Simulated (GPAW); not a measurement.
# STM contrast on 2H-CrSSe monolayer

Aim: Tersoff-Hamann images of 2H-CrSSe monolayer at several biases.

Main program and level: GPAW 26.7.0; GPAW, PAW setups; layer in a repeated cell with vacuum, relaxation of atoms and in-plane cell, in the first sound run; inputs show where later runs differ.

Most raw output is cut from this account.

## Step 1: The starting structure

The cell holds 3 atoms: 1 Se, 1 Cr and 1 S. Cell: a = 3.125 Å, b = 3.125 Å, c = 17.148 Å, α = 90.0°, β = 90.0°, γ = 120.0°. Vacuum lies along c.

Coordinates:

```cif
data_structure
_symmetry_space_group_name_H-M 'P 1'
_symmetry_Int_Tables_number 1
_cell_length_a 3.1250
_cell_length_b 3.1250
_cell_length_c 17.1485
_cell_angle_alpha 90.000
_cell_angle_beta 90.000
_cell_angle_gamma 120.000
_cell_volume 145.03
loop_
_atom_site_label
_atom_site_type_symbol
_atom_site_fract_x
_atom_site_fract_y
_atom_site_fract_z
_atom_site_occupancy
Se1 Se 0.33333 0.66667 0.40820 1
Cr2 Cr 0.00000 0.00000 0.50666 1
S3 S 0.33333 0.66667 0.59180 1
```

## Step 2: Relaxation

Forces are removed first; all later runs use this geometry.

Contents of run.py:

```python
import json
import numpy as np
from ase import Atoms
from ase.filters import FrechetCellFilter
from ase.optimize import BFGS
from gpaw import GPAW, PW

slab = Atoms(
    ['Se', 'Cr', 'S'],
    positions=[
        [-0.00000, 1.80422, 7.00000],
        [0.00000, 0.00000, 8.68838],
        [-0.00000, 1.80422, 10.14846]],
    cell=[[3.125, 0.0, 0.0], [-1.5625, 2.70633, 0.0], [0.0, 0.0, 17.1485]],
    pbc=[True, True, True])

slab.calc = GPAW(mode=PW(600), xc='PBE', kpts={'size': (12, 12, 1), 'gamma': True},
                 occupations={'name': 'fermi-dirac', 'width': 0.05}, nbands='160%',
                 convergence={'density': 1e-05}, maxiter=200,
                 symmetry={'tolerance': 1e-3}, txt='slab.txt')
result = {}
# The in-plane cell is free; stress needs a cell that repeats along all three vectors
path = []
opt = BFGS(FrechetCellFilter(slab, mask=[1, 1, 0, 0, 0, 1]), maxstep=0.2)
opt.attach(lambda: path.append((slab.get_potential_energy(), slab.positions.tolist(), slab.get_forces().tolist())))
result['relaxed'] = bool(opt.run(fmax=0.02, steps=45))
result['path'] = path
result['cell'] = slab.cell.tolist()
print('in-plane lattice', slab.cell.cellpar().round(4)[[0, 1, 5]])
energy = slab.get_potential_energy()
fermi = slab.calc.get_fermi_level()
v = slab.calc.get_electrostatic_potential().mean((0, 1)) - fermi
n = slab.calc.get_pseudo_density().mean((0, 1))
L = slab.cell[2, 2]
z = np.arange(len(v)) * L / len(v)
low, high = slab.positions[:, 2].min(), slab.positions[:, 2].max()
below, above = np.interp([low - 4.8, high + 4.8], z, v)
slopes = [np.interp(x, z, np.gradient(v, z)) for x in (low - 4.8, high + 4.8)]
eps = np.array([[slab.calc.get_eigenvalues(k, s) for k in range(len(slab.calc.get_ibz_k_points()))]
                for s in range(slab.calc.get_number_of_spins())]) - fermi
top, bottom = eps[eps < 0].max(), eps[eps > 0].min()
dipole = slab.get_dipole_moment()[2]
print(f'energy {energy:.4f} eV, Fermi level {fermi:.4f} eV, dipole {dipole:.5f} e A')
print(f'potential 4.8 A off the faces, from the Fermi level: lower {below:.4f} eV, upper {above:.4f} eV')
print(f'slope of the potential there: lower {slopes[0]:.5f}, upper {slopes[1]:.5f} eV/A')
print(f'nearest levels on the mesh: {top:.4f} and {bottom:.4f} eV')
print('magnetic moment', round(slab.get_magnetic_moment(), 3))
result.update(energy=energy, fermi=fermi, dipole=dipole, below=below, above=above, slopes=slopes, edges=[top, bottom],
              z=z.tolist(), v=v.tolist(), n=n.tolist(), positions=slab.positions.tolist(),
              forces=slab.get_forces(apply_constraint=False).tolist(), moments=slab.get_magnetic_moments().tolist())
json.dump(result, open('result.json', 'w'))
```

Run with:

```sh
$ OMP_NUM_THREADS=1 OPENBLAS_NUM_THREADS=1 python run.py
```

The job ended after 7 min (1 thread of Arm Neoverse N1, shared host; peak memory 0.29 GiB).

This run has no spin polarisation, although Cr can carry a moment.

Numbers from this step:

| Item | Value |
| --- | --- |
| dipole along the normal | -0.05583 e·Å |
| levels nearest the Fermi level on the mesh | -0.4431, 0.3869 eV from the Fermi level |

The electrostatic potential energy of an electron (without an applied field's), less the Fermi level, planar mean by z:

| z (Å) | electrostatic potential energy of an electron (without an applied field's), less the Fermi level, planar mean (eV) |
| --- | --- |
| 0.0 | 5.14 |
| 0.5 | 5.11 |
| 1.0 | 5.08 |
| 1.5 | 5.04 |
| 2.0 | 5.01 |
| 2.5 | 4.97 |
| 3.0 | 4.94 |
| 3.5 | 4.90 |
| 4.0 | 4.86 |
| 4.5 | 4.80 |
| 5.0 | 4.67 |
| 5.5 | 4.19 |
| 6.0 | 2.14 |
| 6.5 | -6.18 |
| 7.0 | -23.3 |
| 7.5 | -11.2 |
| 8.0 | -5.27 |
| 8.5 | -13.7 |
| 9.0 | -10.8 |
| 9.5 | -6.32 |
| 10.0 | -18.6 |
| 10.5 | -8.14 |
| 11.0 | 2.34 |
| 11.5 | 4.86 |
| 12.0 | 5.36 |
| 12.5 | 5.44 |
| 13.0 | 5.43 |
| 13.5 | 5.40 |
| 14.0 | 5.36 |
| 14.5 | 5.33 |
| 15.0 | 5.29 |
| 15.5 | 5.26 |
| 16.0 | 5.22 |
| 16.5 | 5.19 |
| 17.0 | 5.16 |

Pseudo valence density, planar mean against z:

| z (Å) | pseudo valence density, planar mean (e/Å³) |
| --- | --- |
| 0.00 | 0 |
| 0.52 | 0 |
| 0.87 | 0 |
| 1.40 | 0 |
| 1.75 | 8.1e-7 |
| 2.27 | 1.6e-6 |
| 2.80 | 1.0e-5 |
| 3.15 | 2.8e-5 |
| 3.67 | 1.2e-4 |
| 4.20 | 5.8e-4 |
| 4.55 | 0.00163 |
| 5.07 | 0.00787 |
| 5.42 | 0.0228 |
| 5.95 | 0.107 |
| 6.47 | 0.362 |
| 6.82 | 0.360 |
| 7.35 | 0.451 |
| 7.87 | 0.414 |
| 8.22 | 0.411 |
| 8.75 | 0.565 |
| 9.10 | 0.452 |
| 9.62 | 0.512 |
| 10.15 | 0.397 |
| 10.50 | 0.412 |
| 11.02 | 0.154 |
| 11.55 | 0.0314 |
| 11.90 | 0.0103 |
| 12.42 | 0.00201 |
| 12.77 | 7.0e-4 |
| 13.30 | 1.5e-4 |
| 13.82 | 3.3e-5 |
| 14.17 | 1.2e-5 |
| 14.70 | 2.2e-6 |
| 15.22 | 1.1e-6 |
| 15.57 | 5.9e-7 |
| 16.10 | 0 |
| 16.45 | 0 |
| 16.97 | 0 |

The relaxation lowered the energy of the cell by 0.0404 eV (energies extrapolated to zero smearing; the optimiser's log prints free energies). The largest force left on a free atom is 0.0065 eV/Å.

## Step 3: Plane waves, PBE

With the geometry fixed, the planar mean of the potential gives the vacuum level on each side.

This step: GPAW, PAW setups; slab in vacuum (GPAW 26.7.0).

The cell differs from the one that the last finished run ended in (c 17.148 → 17.048 Å).

Contents of run.py:

```python
import json
import numpy as np
from ase import Atoms
from ase.dft.stm import STM
from gpaw import GPAW, PW

slab = Atoms(
    ['Se', 'Cr', 'S'],
    positions=[
        [0.00000, 1.80634, 7.00000],
        [-0.00000, -0.00000, 8.61605],
        [0.00000, 1.80634, 10.04822]],
    cell=[[3.12867, -0.0, 0.0], [-1.56434, 2.70951, 0.0], [0.0, 0.0, 17.0482]],
    pbc=[True, True, False])

slab.calc = GPAW(mode=PW(400), xc='PBE', kpts={'size': (12, 12, 1), 'gamma': True},
                 occupations={'name': 'fermi-dirac', 'width': 0.05}, nbands='160%',
                 convergence={'density': 1e-05}, maxiter=200,
                 poissonsolver={'dipolelayer': 'xy'},
                 symmetry={'tolerance': 1e-3}, txt='slab.txt')
result = {}
energy = slab.get_potential_energy()
fermi = slab.calc.get_fermi_level()
v = slab.calc.get_electrostatic_potential().mean((0, 1)) - fermi
n = slab.calc.get_pseudo_density().mean((0, 1))
L = slab.cell[2, 2]
z = np.arange(len(v)) * L / len(v)
low, high = slab.positions[:, 2].min(), slab.positions[:, 2].max()
below, above = np.interp([low - 4.8, high + 4.8], z, v)
slopes = [np.interp(x, z, np.gradient(v, z)) for x in (low - 4.8, high + 4.8)]
eps = np.array([[slab.calc.get_eigenvalues(k, s) for k in range(len(slab.calc.get_ibz_k_points()))]
                for s in range(slab.calc.get_number_of_spins())]) - fermi
top, bottom = eps[eps < 0].max(), eps[eps > 0].min()
dipole = slab.get_dipole_moment()[2]
print(f'energy {energy:.4f} eV, Fermi level {fermi:.4f} eV, dipole {dipole:.5f} e A')
print(f'potential 4.8 A off the faces, from the Fermi level: lower {below:.4f} eV, upper {above:.4f} eV')
print(f'slope of the potential there: lower {slopes[0]:.5f}, upper {slopes[1]:.5f} eV/A')
print(f'nearest levels on the mesh: {top:.4f} and {bottom:.4f} eV')
print('magnetic moment', round(slab.get_magnetic_moment(), 3))
result.update(energy=energy, fermi=fermi, dipole=dipole, below=below, above=above, slopes=slopes, edges=[top, bottom],
              z=z.tolist(), v=v.tolist(), n=n.tolist(), positions=slab.positions.tolist(),
              forces=slab.get_forces(apply_constraint=False).tolist(), moments=slab.get_magnetic_moments().tolist())

# Images need the states of the whole zone, up to time reversal
slab.calc = slab.calc.fixed_density(symmetry={'point_group': False}, txt='states.txt', nbands='250%',
                                    convergence={'bands': 'CBM+1.3'})
stm = STM(slab)
result['stm'] = []
for bias in [-1.0, 1.0]:
    height = high + 3.0
    current = stm.get_averaged_current(bias, height)
    x, y, h = stm.scan(bias, current)
    i, f = divmod(height / L * stm.ldos.shape[2], 1)
    I = abs((1 - f) * stm.ldos[:, :, int(i)] + f * stm.ldos[:, :, int(i) + 1])
    print(f'bias {bias} V: mean current at 3.0 A {current:.4e}, corrugation {np.ptp(h):.4f} A')
    result['stm'].append(dict(bias=bias, current=current, h=(h - high).tolist(), I=I.tolist()))
json.dump(result, open('result.json', 'w'))
```

It took 2.7 min on 1 thread; peak memory 0.31 GiB.

Numbers from this step:

- dipole along the normal: -0.03872 e·Å
- levels nearest the Fermi level on the mesh: -0.4394, 0.3849 eV from the Fermi level
- upper work function: 5.564 eV
- lower work function: 4.734 eV
- corrugation -1: 0.2695 Å
- corrugation 1: 0.1403 Å
- upper ionisation energy: 6.003 eV

The electrostatic potential energy of an electron (without an applied field's), less the Fermi level, planar mean by z:

| z (Å) | electrostatic potential energy of an electron (without an applied field's), less the Fermi level, planar mean (eV) |
| --- | --- |
| 0 | 5.15 |
| 1 | 4.73 |
| 2 | 4.73 |
| 3 | 4.73 |
| 4 | 4.73 |
| 5 | 4.58 |
| 6 | 1.63 |
| 7 | -23.5 |
| 8 | -5.75 |
| 9 | -9.68 |
| 10 | -19.5 |
| 11 | 2.87 |
| 12 | 5.44 |
| 13 | 5.56 |
| 14 | 5.56 |
| 15 | 5.56 |
| 16 | 5.56 |

Table of pseudo valence density, planar mean by z:

z (Å), pseudo valence density, planar mean (e/Å³) and a bar from the least value:
```
     0.00      0.000 
     0.43      0.000 
     0.85      0.000 
     1.28      0.000 
     1.92      0.000 
     2.34      0.000 
     2.77      0.000 
     3.20      0.000 
     3.62      0.000 
     4.05      0.000 
     4.48      0.002 
     4.90      0.006 
     5.54      0.039 ##
     5.97      0.132 #######
     6.39      0.349 ###################
     6.82      0.318 #################
     7.25      0.416 #######################
     7.67      0.449 ########################
     8.10      0.399 ######################
     8.74      0.553 ##############################
     9.16      0.447 ########################
     9.59      0.515 ############################
    10.02      0.411 ######################
    10.44      0.412 ######################
    10.87      0.199 ###########
    11.29      0.058 ###
    11.93      0.008 
    12.36      0.002 
    12.79      0.001 
    13.21      0.000 
    13.64      0.000 
    14.06      0.000 
    14.49      0.000 
    14.92      0.000 
    15.56      0.000 
    15.98      0.000 
    16.41      0.000 
    16.84      0.000
```

Tip height over the top atom over a1 and a2. Sample bias -1 V, constant current at the mean current 3.0 Å over the top atom.

Values in Å, 15 rows by 15 columns:
```
2.87 2.90 2.93 2.97 3.01 3.04 3.06 3.07 3.06 3.04 3.01 2.97 2.93 2.90 2.87
2.90 2.93 2.98 3.02 3.06 3.08 3.09 3.09 3.08 3.06 3.02 2.98 2.93 2.90 2.88
2.93 2.97 3.02 3.06 3.09 3.11 3.12 3.11 3.09 3.06 3.02 2.97 2.93 2.91 2.91
2.96 3.01 3.06 3.09 3.12 3.13 3.13 3.12 3.09 3.06 3.01 2.96 2.94 2.93 2.94
3.00 3.04 3.08 3.11 3.13 3.13 3.13 3.11 3.08 3.04 3.00 2.96 2.94 2.94 2.96
3.02 3.06 3.09 3.12 3.13 3.13 3.12 3.09 3.06 3.02 2.98 2.95 2.94 2.95 2.98
3.03 3.07 3.09 3.11 3.12 3.11 3.09 3.07 3.03 2.99 2.96 2.95 2.95 2.96 2.99
3.03 3.06 3.08 3.09 3.09 3.08 3.06 3.03 3.00 2.96 2.94 2.94 2.94 2.96 3.00
3.02 3.04 3.06 3.06 3.06 3.04 3.02 2.99 2.96 2.94 2.94 2.94 2.94 2.96 2.99
3.00 3.01 3.02 3.02 3.01 3.00 2.98 2.96 2.94 2.94 2.93 2.94 2.94 2.96 2.98
2.96 2.97 2.98 2.97 2.96 2.96 2.95 2.95 2.94 2.94 2.94 2.94 2.95 2.95 2.96
2.93 2.93 2.93 2.93 2.94 2.94 2.94 2.95 2.94 2.94 2.94 2.95 2.94 2.94 2.94
2.90 2.90 2.90 2.91 2.93 2.94 2.95 2.96 2.96 2.96 2.96 2.95 2.94 2.93 2.91
2.87 2.87 2.88 2.91 2.94 2.96 2.98 2.99 3.00 2.99 2.98 2.96 2.94 2.91 2.88
2.86 2.87 2.90 2.93 2.96 3.00 3.02 3.03 3.03 3.02 3.00 2.96 2.93 2.90 2.87
```
Columns: a1 from 0 to 0.933; rows upwards: a2 from 0 to 0.933.

Local density of states summed over the bias window over a1 and a2. Sample bias -1 V, constant height 3.0 Å over the top atom.

Values in units of 1e-5 arbitrary, 15 rows by 15 columns:
```
3.2 3.3 3.6 3.9 4.3 4.6 4.8 4.9 4.8 4.6 4.3 3.9 3.6 3.3 3.2
3.3 3.6 4.0 4.4 4.8 5.1 5.3 5.3 5.1 4.8 4.4 4.0 3.6 3.3 3.2
3.6 3.9 4.4 4.9 5.3 5.6 5.7 5.6 5.3 4.9 4.4 3.9 3.6 3.4 3.4
3.9 4.3 4.8 5.3 5.7 5.9 5.9 5.7 5.3 4.8 4.3 3.9 3.6 3.5 3.6
4.1 4.6 5.1 5.6 5.9 6.0 5.9 5.6 5.1 4.6 4.1 3.8 3.7 3.7 3.8
4.4 4.8 5.3 5.7 5.9 5.9 5.7 5.3 4.8 4.4 4.0 3.8 3.7 3.8 4.0
4.5 4.9 5.3 5.6 5.7 5.6 5.3 4.9 4.5 4.1 3.9 3.7 3.7 3.9 4.1
4.5 4.8 5.1 5.3 5.3 5.1 4.8 4.5 4.2 3.9 3.7 3.7 3.7 3.9 4.2
4.4 4.6 4.8 4.9 4.8 4.6 4.4 4.1 3.9 3.7 3.6 3.6 3.7 3.9 4.1
4.1 4.3 4.4 4.4 4.3 4.1 4.0 3.9 3.7 3.6 3.6 3.6 3.7 3.9 4.0
3.9 3.9 4.0 3.9 3.9 3.8 3.8 3.7 3.7 3.6 3.6 3.7 3.7 3.8 3.8
3.6 3.6 3.6 3.6 3.6 3.7 3.7 3.7 3.7 3.7 3.7 3.7 3.7 3.7 3.6
3.3 3.3 3.3 3.4 3.5 3.7 3.8 3.9 3.9 3.9 3.9 3.8 3.7 3.5 3.4
3.2 3.2 3.2 3.4 3.6 3.8 4.0 4.1 4.2 4.1 4.0 3.8 3.6 3.4 3.2
3.1 3.2 3.3 3.6 3.9 4.1 4.4 4.5 4.5 4.4 4.1 3.9 3.6 3.3 3.2
```
Columns: a1 from 0 to 0.933; rows upwards: a2 from 0 to 0.933.

Tip height over the top atom over a1 and a2. Sample bias 1 V, constant current at the mean current 3.0 Å over the top atom.

Ten even steps from '_' (2.93 Å) to '@' (3.07 Å):
```
____::--++**######**++--::____
__::--++**%%%%%%%%**++--::____
::--++##%%@@@@@@%%##++--::....
==++**%%@@@@@@@@%%**++==::::::
++**%%@@@@@@@@@@%%**++==----==
**##%%@@@@@@@@%%##**++======++
**##%%@@@@@@%%##****++====++**
**##%%%%%%%%##****++======++**
******##********++========++**
++++++++++++++++====++====++++
==------======================
::::::::::--==============--::
______..::--==++++++++==--::..
______..::==++******++==::..__
______::==++********++==::____
```
Columns: a1 from 0 to 0.933; rows upwards: a2 from 0 to 0.933.

Local density of states summed over the bias window over a1 and a2. Sample bias 1 V, constant height 3.0 Å over the top atom.

Ten even steps from '0' (1.50 × 1e-5 arbitrary) to '9' (2.09 × 1e-5 arbitrary):
```
002356676653200
023567887653200
235689998653211
356899998653222
467999997643333
568999986544344
678999876544445
667887665544455
566666555444455
455554444444444
333333444444443
222223344444332
000123445544321
000123455543210
000234566543200
```
Columns: a1 from 0 to 0.933; rows upwards: a2 from 0 to 0.933.

The layer is gapped, so the Fermi level lies somewhere inside the gap, set by smearing and numerics, and these work functions are no property of the material; the band edges below the vacuum level are. The potential is flat to 1.8e-4 eV/Å where it is read, so the vacuum is wide enough.

## Step 4: A changed run

One more run, with changed settings.

Edit run.py of step 3 so:

```diff
@@ -3,4 +3,4 @@
 from ase import Atoms
-from ase.dft.stm import STM
 from gpaw import GPAW, PW
+from gpaw.external import ConstantElectricField
 
@@ -13,3 +13,3 @@
     cell=[[3.12867, -0.0, 0.0], [-1.56434, 2.70951, 0.0], [0.0, 0.0, 17.0482]],
-    pbc=[True, True, False])
+    pbc=[True, True, True])
 
@@ -17,4 +17,4 @@
                  occupations={'name': 'fermi-dirac', 'width': 0.05}, nbands='160%',
-                 convergence={'density': 1e-05}, maxiter=200,
-                 poissonsolver={'dipolelayer': 'xy'},
+                 convergence={'density': 1e-05}, maxiter=50,
+                 external=ConstantElectricField(0.1, [0, 0, 1]),
                  symmetry={'tolerance': 1e-3}, txt='slab.txt')
@@ -42,16 +42,2 @@
               forces=slab.get_forces(apply_constraint=False).tolist(), moments=slab.get_magnetic_moments().tolist())
-
-# Images need the states of the whole zone, up to time reversal
-slab.calc = slab.calc.fixed_density(symmetry={'point_group': False}, txt='states.txt', nbands='250%',
-                                    convergence={'bands': 'CBM+1.3'})
-stm = STM(slab)
-result['stm'] = []
-for bias in [-1.0, 1.0]:
-    height = high + 3.0
-    current = stm.get_averaged_current(bias, height)
-    x, y, h = stm.scan(bias, current)
-    i, f = divmod(height / L * stm.ldos.shape[2], 1)
-    I = abs((1 - f) * stm.ldos[:, :, int(i)] + f * stm.ldos[:, :, int(i) + 1])
-    print(f'bias {bias} V: mean current at 3.0 A {current:.4e}, corrugation {np.ptp(h):.4f} A')
-    result['stm'].append(dict(bias=bias, current=current, h=(h - high).tolist(), I=I.tolist()))
 json.dump(result, open('result.json', 'w'))
```

Wall time 1.9 min (1 thread); peak memory 0.26 GiB.

The run finished. A setting was moved off its sound value on purpose, so it serves as a test and not as the result.

The fault put into the input: a field without a dipole layer in a repeating cell (field = 0.1, dipole = false and pbc_z = true).

The two runs compared:

| quantity | this run | sound run | difference |
| --- | --- | --- | --- |
| dipole along the normal (e·Å) | -0.020564 | -0.038724 | 0.0182 |

The two runs differ clearly in the dipole along the normal: -0.0206 e·Å against -0.0387 e·Å.

## Step 5: Results

| Item | Value |
| --- | --- |
| work function, upper and lower face (Fermi level placed in the gap by the smearing) | 5.564 and 4.734 eV |
| ionisation energy from the upper face (highest filled level on the mesh) | 6.00 eV |
| electron affinity from the upper face (lowest empty Kohn-Sham level on the mesh) | 5.18 eV |
| dipole along the normal | -0.0387 e Å |
| corrugation at -1 V | 0.269 Å |
| corrugation at 1 V | 0.140 Å |

In words: The corrugation at constant current is largest at -1 V, where the tip height varies by 0.27 Å over the cell. Negative sample bias images filled states, positive bias empty ones. The two faces differ by 0.83 eV, the step that the slab's dipole makes (e p/(ε0 A) gives 0.83 eV), so the dipole layer is needed. The levels nearest the Fermi level on the mesh lie 0.824 eV apart, so the slab is gapped there: the smearing puts the Fermi level inside the gap, and from either face the ionisation energy is the work function plus 0.44 eV. Both are Kohn-Sham levels on the mesh, and semilocal gaps are too small, so the affinity tends to come out too large and the ionisation energy too small. The images are of Tersoff-Hamann type: an s-wave tip, no tip-sample forces, heights closer than in a microscope. The relaxation of atoms and cell ran in a fully periodic cell without the dipole layer, so the atoms of this polar layer felt a small spurious field. Biases count from a Fermi level whose place in the gap is arbitrary, so only their reach past the band edges has a meaning. The runs had no spin polarisation, so a magnetic state, which thin layers of d-metal atoms can have, wasn't tested. The layer's cell and atoms come from the relaxation; spin-orbit coupling and temperature are left out.

[Logs are printed without paths, hosts, clocks, repeated set-up lines and the standing remarks that a program may print on its own settings, such as how far it seeks lower states.]

[Hosts, paths, dates, database ids (printed as entryN), source tags and the programs' standing remarks are cut or masked in the printed files.]
